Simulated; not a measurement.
Some values are withheld and marked by numbers in brackets.

```cif
data_li2tanbo4
_symmetry_space_group_name_H-M 'P-6m2'
_symmetry_Int_Tables_number 187
_cell_length_a 2.8660
_cell_length_b 2.8660
_cell_length_c 10.2483
_cell_angle_alpha 90.000
_cell_angle_beta 90.000
_cell_angle_gamma 120.000
_cell_volume 72.90
loop_
_atom_site_label
_atom_site_type_symbol
_atom_site_symmetry_multiplicity
_atom_site_Wyckoff_symbol
_atom_site_fract_x
_atom_site_fract_y
_atom_site_fract_z
_atom_site_occupancy
Li1 Li 2 g 0.00000 0.00000 0.74955 1
Nb1 Nb 1 d 0.33333 0.66667 0.50000 1
Ta1 Ta 1 e 0.66667 0.33333 0.00000 1
O1 O 2 h 0.33333 0.66667 0.87157 1
O2 O 2 i 0.66667 0.33333 0.37238 1
_calc_subject 'Lattice dynamics of Li2TaNbO4 (built on the sites of a database entry of LiNbO2)'
_calc_method 'DFT LDA, scalar-relativistic, plane waves, PAW'
_calc_program 'unnamed code'
_calc_settings_of_one_run 'cutoff 420 eV, 9×9×4 k-mesh, 3×3×1 q-mesh, fixed occupations'
_calc_cost '2 runs, 4.6 min in all on 8 threads of Arm Neoverse V2, shared host (the runs of this entry)'
_calc_notes 'The structure was built from a prototype and need not be the compound’s stable phase. The program’s warnings: phonon interpolation lacks quadrupole term. The q mesh is too sparse to interpolate, so only the solved wavevectors are given. The program warns that the interpolation holds no quadrupole term, so branches close to Γ can be off in this crystal. Spin-orbit coupling is left out, which can matter for the heavy elements here. The starting cell was built on a prototype and not taken from a measurement, so the phase need not exist. With the field response the log warns that the k mesh is coarse for the force constants too, so the frequencies may not be converged. These are harmonic frequencies at zero temperature: anharmonic shifts, linewidths and thermal expansion are left out.'
_calc_space_group_within_0p01_a 'P-6m2'
_calc_volume_per_atom '9.11 Å³'
_calc_gap_on_the_k_mesh '1.55 eV'
_calc_highest_optical_mode_at_the_zone_centre_no_lo_to_term '[2]'
_calc_top_of_the_zone_centre_spectrum_with_the_field '[1]'
_calc_lowest_optical_zone_centre_mode '65.2 cm⁻¹'
_calc_mean_high_frequency_dielectric_constant '8.12'
_calc_mean_static_dielectric_constant '14.3'
_calc_largest_born_charge_third_of_the_trace '2.35 e'
_calc_lowest_mode_on_the_q_mesh_acoustic_modes_at_gamma_apart '65.2 cm⁻¹'
_calc_imaginary_modes_on_the_3x3x1_q_mesh 'none'
```

**Question.** What are the withheld values?

[1] top of the zone-centre spectrum with the field (Li2TaNbO4 (built on the sites of a database entry of LiNbO2)): 734 cm⁻¹. With the macroscopic field of the longitudinal modes the top of the zone-centre spectrum lies at 734 cm⁻¹, against 710 cm⁻¹ without it.
[2] highest optical mode at the zone centre (no LO-TO term) (Li2TaNbO4 (built on the sites of a database entry of LiNbO2)): 710 cm⁻¹. Without the field, the optical modes at Γ span 65 to 710 cm⁻¹.

[Logs are printed without paths, hosts, clocks, repeated set-up lines and the standing remarks that a program may print on its own settings, such as how far it seeks lower states.]

[Hosts, paths, dates, database ids (printed as entryN), source tags and the programs' standing remarks are cut or masked in the printed files.]
